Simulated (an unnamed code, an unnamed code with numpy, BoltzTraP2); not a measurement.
# Band extrema and thermoelectric coefficients of Ag3TeF (invented, antiperovskite type), part 2 of 2

How do electrons and holes move in Ag3TeF (invented, antiperovskite type)? Find the band edges, their curvature and the transport coefficients against doping.

unnamed code; DFT PBEsol, scalar-relativistic, plane waves, PAW.

So far, gap on the ground-state mesh (eV): step 3 (relaxing the structure, smearing width 0.1 eV) 1.48; step 9 (curvature at the band edges) 1.48.

## (11) BoltzTraP2

BoltzTraP2 reads the same dense bands, as an independent check.

This step: DFT PBEsol, scalar-relativistic, plane waves, PAW; rigid bands, constant relaxation time (BoltzTraP2 26.3.1).

Launch:

```console
btp2 -vv -n 4 interpolate -m 8 -e -0.1 -E 0.1 boltztrap.boltztrap
btp2 -vv -n 4 integrate interpolation.bt2 300:1000:300
```

Wall time 2.1 s (4 threads of AMD EPYC 9R45, shared host); peak memory 0.98 GiB.

Resolved: 1.6 or more steps of the interpolation mesh to the thermal or Fermi wavevector, and some 400 points in the thermal shell; interpolated between the rows of .condtens and .halltens to the stated doping; x, y and z agree. Transport, by row:

| T (K) | doping (cm^-3, + holes) | mu - E_VBM (eV) | S x (uV/K) | sigma/tau x (1/(Ω m s)) | kappa_e/tau x (W/(m K s)) | R_H xyz, B along z (cm³/C) | resolved by the mesh |
| --- | --- | --- | --- | --- | --- | --- | --- |
| 300 | -1.00e21 | 1.924 | -79.9 | 4.64e19 | 3.67e14 | -0.00134 | yes |
| 300 | -3.00e20 | 1.821 | -69.8 | 1.44e19 | 1.50e14 | -0.0118 | yes |
| 300 | -1.00e20 | 1.693 | -50.9 | 6.54e18 | 4.85e13 | -0.0525 | no |
| 300 | -3.00e19 | 1.585 | -95.3 | 2.33e18 | 1.57e13 | -0.202 | no |
| 300 | -1.00e19 | 1.523 | -161.7 | 8.13e17 | 5.01e12 | -0.637 | no |
| 300 | -1.00e18 | 1.445 | -336.3 | 8.33e16 | 5.04e11 | -6.52 | no |
| 300 | 1.00e18 | 0.1853 | 840.5 | 6.42e15 | 2.65e10 | 2.76 | yes |
| 300 | 1.00e19 | 0.1257 | 642.2 | 6.42e16 | 2.66e11 | 0.275 | yes |
| 300 | 3.00e19 | 0.0972 | 547.7 | 1.92e17 | 7.97e11 | 0.0912 | yes |
| 300 | 1.00e20 | 0.0657 | 444.4 | 6.40e17 | 2.64e12 | 0.0268 | yes |
| 300 | 3.00e20 | 0.0363 | 351 | 1.91e18 | 7.81e12 | 0.00842 | yes |
| 300 | 1.00e21 | 0.0018 | 250.6 | 6.23e18 | 2.49e13 | 0.00202 | yes |
| 600 | -1.00e21 | 1.895 | -139.2 | 4.50e19 | 6.66e14 | -8.27e-4 | yes |
| 600 | -3.00e20 | 1.776 | -147.2 | 1.50e19 | 3.33e14 | -0.0102 | yes |
| 600 | -1.00e20 | 1.662 | -137.6 | 6.08e18 | 1.26e14 | -0.0492 | yes |
| 600 | -3.00e19 | 1.553 | -185.7 | 2.11e18 | 3.52e13 | -0.191 | no |
| 600 | -1.00e19 | 1.476 | -261.5 | 7.36e17 | 1.13e13 | -0.599 | yes |
| 600 | -1.00e18 | 1.347 | -450.2 | 7.53e16 | 1.10e12 | -6.12 | yes |
| 600 | 1.00e18 | 0.4332 | 892.2 | 4.68e15 | 2.14e10 | -0.587 | yes |
| 600 | 1.00e19 | 0.3142 | 693.8 | 4.67e16 | 2.14e11 | -0.0591 | yes |
| 600 | 3.00e19 | 0.2573 | 599.1 | 1.40e17 | 6.43e11 | -0.02 | yes |
| 600 | 1.00e20 | 0.1948 | 495.3 | 4.66e17 | 2.14e12 | -0.0063 | yes |
| 600 | 3.00e20 | 0.1373 | 400.6 | 1.39e18 | 6.40e12 | -0.00238 | yes |
| 600 | 1.00e21 | 0.0726 | 296.5 | 4.56e18 | 2.11e13 | -0.00101 | yes |
| 900 | -1.00e21 | 1.858 | -174.5 | 4.39e19 | 9.09e14 | -4.37e-4 | yes |
| 900 | -3.00e20 | 1.719 | -213.4 | 1.46e19 | 4.39e14 | -0.00822 | yes |
| 900 | -1.00e20 | 1.601 | -242.4 | 5.48e18 | 1.89e14 | -0.0407 | yes |
| 900 | -3.00e19 | 1.485 | -304.7 | 1.80e18 | 6.16e13 | -0.163 | yes |
| 900 | -1.00e19 | 1.391 | -384.2 | 6.19e17 | 2.09e13 | -0.518 | yes |
| 900 | -1.00e18 | 1.208 | -574.9 | 6.30e16 | 2.11e12 | -5.3 | yes |
| 900 | 1.00e18 | 0.6954 | 863.2 | 3.66e15 | 3.24e11 | -5.64 | yes |
| 900 | 1.00e19 | 0.5169 | 711.3 | 3.57e16 | 1.89e11 | -0.366 | yes |
| 900 | 3.00e19 | 0.4316 | 617 | 1.07e17 | 4.93e11 | -0.122 | yes |
| 900 | 1.00e20 | 0.338 | 513.3 | 3.56e17 | 1.62e12 | -0.0367 | yes |
| 900 | 3.00e20 | 0.2521 | 418.4 | 1.06e18 | 4.84e12 | -0.0125 | yes |
| 900 | 1.00e21 | 0.1563 | 313.9 | 3.48e18 | 1.60e13 | -0.00407 | yes |

Where its mesh resolves the carriers it lies within 5 µV/K of the own sums, in the mean over directions.

## (12) Transport again, with the gap or the interpolation changed

Another number of star functions tests whether the interpolation has settled.

This step: DFT PBEsol, scalar-relativistic, plane waves, PAW (unnamed code with numpy post-processing).

This step gave:

```yaml
electron_density_of_states_mass_at_300_k: 0.313 m_e, all valleys; rough where light
```

Mean of the diagonal. Table of Seebeck coefficient by n-type doping:

```
n-type doping (cm^-3)  300 K (μV/K)  600 K (μV/K)  900 K (μV/K)
               1.0e17          -539          -646          -749
               1.0e18          -342          -449          -574
               3.0e18          -251          -356          -481
               1.0e19             -          -259          -383
               3.0e19             -          -183          -304
               1.0e20         -50.8          -139          -243
               3.0e20         -69.2          -148          -214
               1.0e21         -83.5          -138          -174
```

Mean of the diagonal. Table of Seebeck coefficient by p-type doping:

```csv
p-type doping (cm^-3),300 K (μV/K),600 K (μV/K),900 K (μV/K)
1.0e17,1038,1091,-253
1.0e18,840,892,862
3.0e18,745,798,810
1.0e19,641,694,712
3.0e19,547,599,617
1.0e20,443,496,514
3.0e20,350,401,419
1.0e21,250,297,314
```

Settings: bands on 10×10×10 points, 185 star functions (2 a point), sums on 50×50×50; no shift of the gap.

For p-type 1e18 cm⁻³ at 900 K the Seebeck coefficient goes from 862 to 862 µV/K.

## (13) Outcome

* gap: 1.482 eV, indirect
* valence-band maximum: M
* conduction-band minimum: Γ
* electron masses (mₑ): 0.299, 0.299, 0.299
* hole valleys: 3
* hole masses along [100], from the top branch down (mₑ): 3.14, 3.14
* hole masses along [111], from the top branch down (mₑ): 4.16, 1.42
* Seebeck coefficient at 300 K, n-type 1e19 cm⁻³ (x, y, z): -160, -160, -160 µV/K
* Seebeck coefficient at 300 K, p-type 1e19 cm⁻³ (x, y, z): 641, 641, 641 µV/K

What this shows: Ag3TeF (invented, antiperovskite type) has an indirect gap of 1.48 eV at this level, from M to Γ, with conductivity masses of 0.30 mₑ (from the curvature) for electrons and 4.4 mₑ (thermal average) for holes. The conduction valley is nearly isotropic. The valence top is 2-fold degenerate, so holes have several branches whose masses depend on direction. At 1e20 cm⁻³ and 300 K the power factor over τ is larger for holes, by a factor of 7.2; equal relaxation times are assumed, which favours heavy bands. At low doping and high temperature, carriers excited across this gap cut the Seebeck coefficient and raise the Lorenz number. BoltzTraP2 and the finer own interpolation differ by 0 µV/K in the median over 31 shared points, 4 at most. Between 1e17 and 1e18 cm⁻³ the Seebeck coefficient of holes falls by 198 µV/K, the (k/e) ln 10 = 198 µV/K a decade of a non-degenerate gas. At 300 K and 1e18 cm⁻³ the holes give a Lorenz number of 1.39e-8 V²/K², against 1.86e-8 for one parabolic band: bands that are flat along one direction or narrow against kT pull it down (1.49e-8 in two dimensions). Holes this heavy tend to trap themselves as small polarons, for which band transport fails. Semilocal functionals usually give gaps that are too small, and light masses that are too light along with them. Spin–orbit coupling is left out, which can shift and split bands of the heavier elements. The structure was built on a prototype and is not known to exist; its stability against other structures was not tested. A zone-centre mode is imaginary: this structure is unstable and would distort. An elastic constant combination is negative: this structure is mechanically unstable. Heavy hole masses rest on level differences of a few meV, which the changing plane-wave count disturbs at this cutoff; they can be off by a quarter.

[Launcher and loader lines and one remark on files are left out of these logs.]

[Logs are printed without paths, hosts, clocks, repeated set-up lines and the standing remarks that a program may print on its own settings, such as how far it seeks lower states.]

[Hosts, paths, dates, database ids (printed as entryN), source tags and the programs' standing remarks are cut or masked in the printed files.]
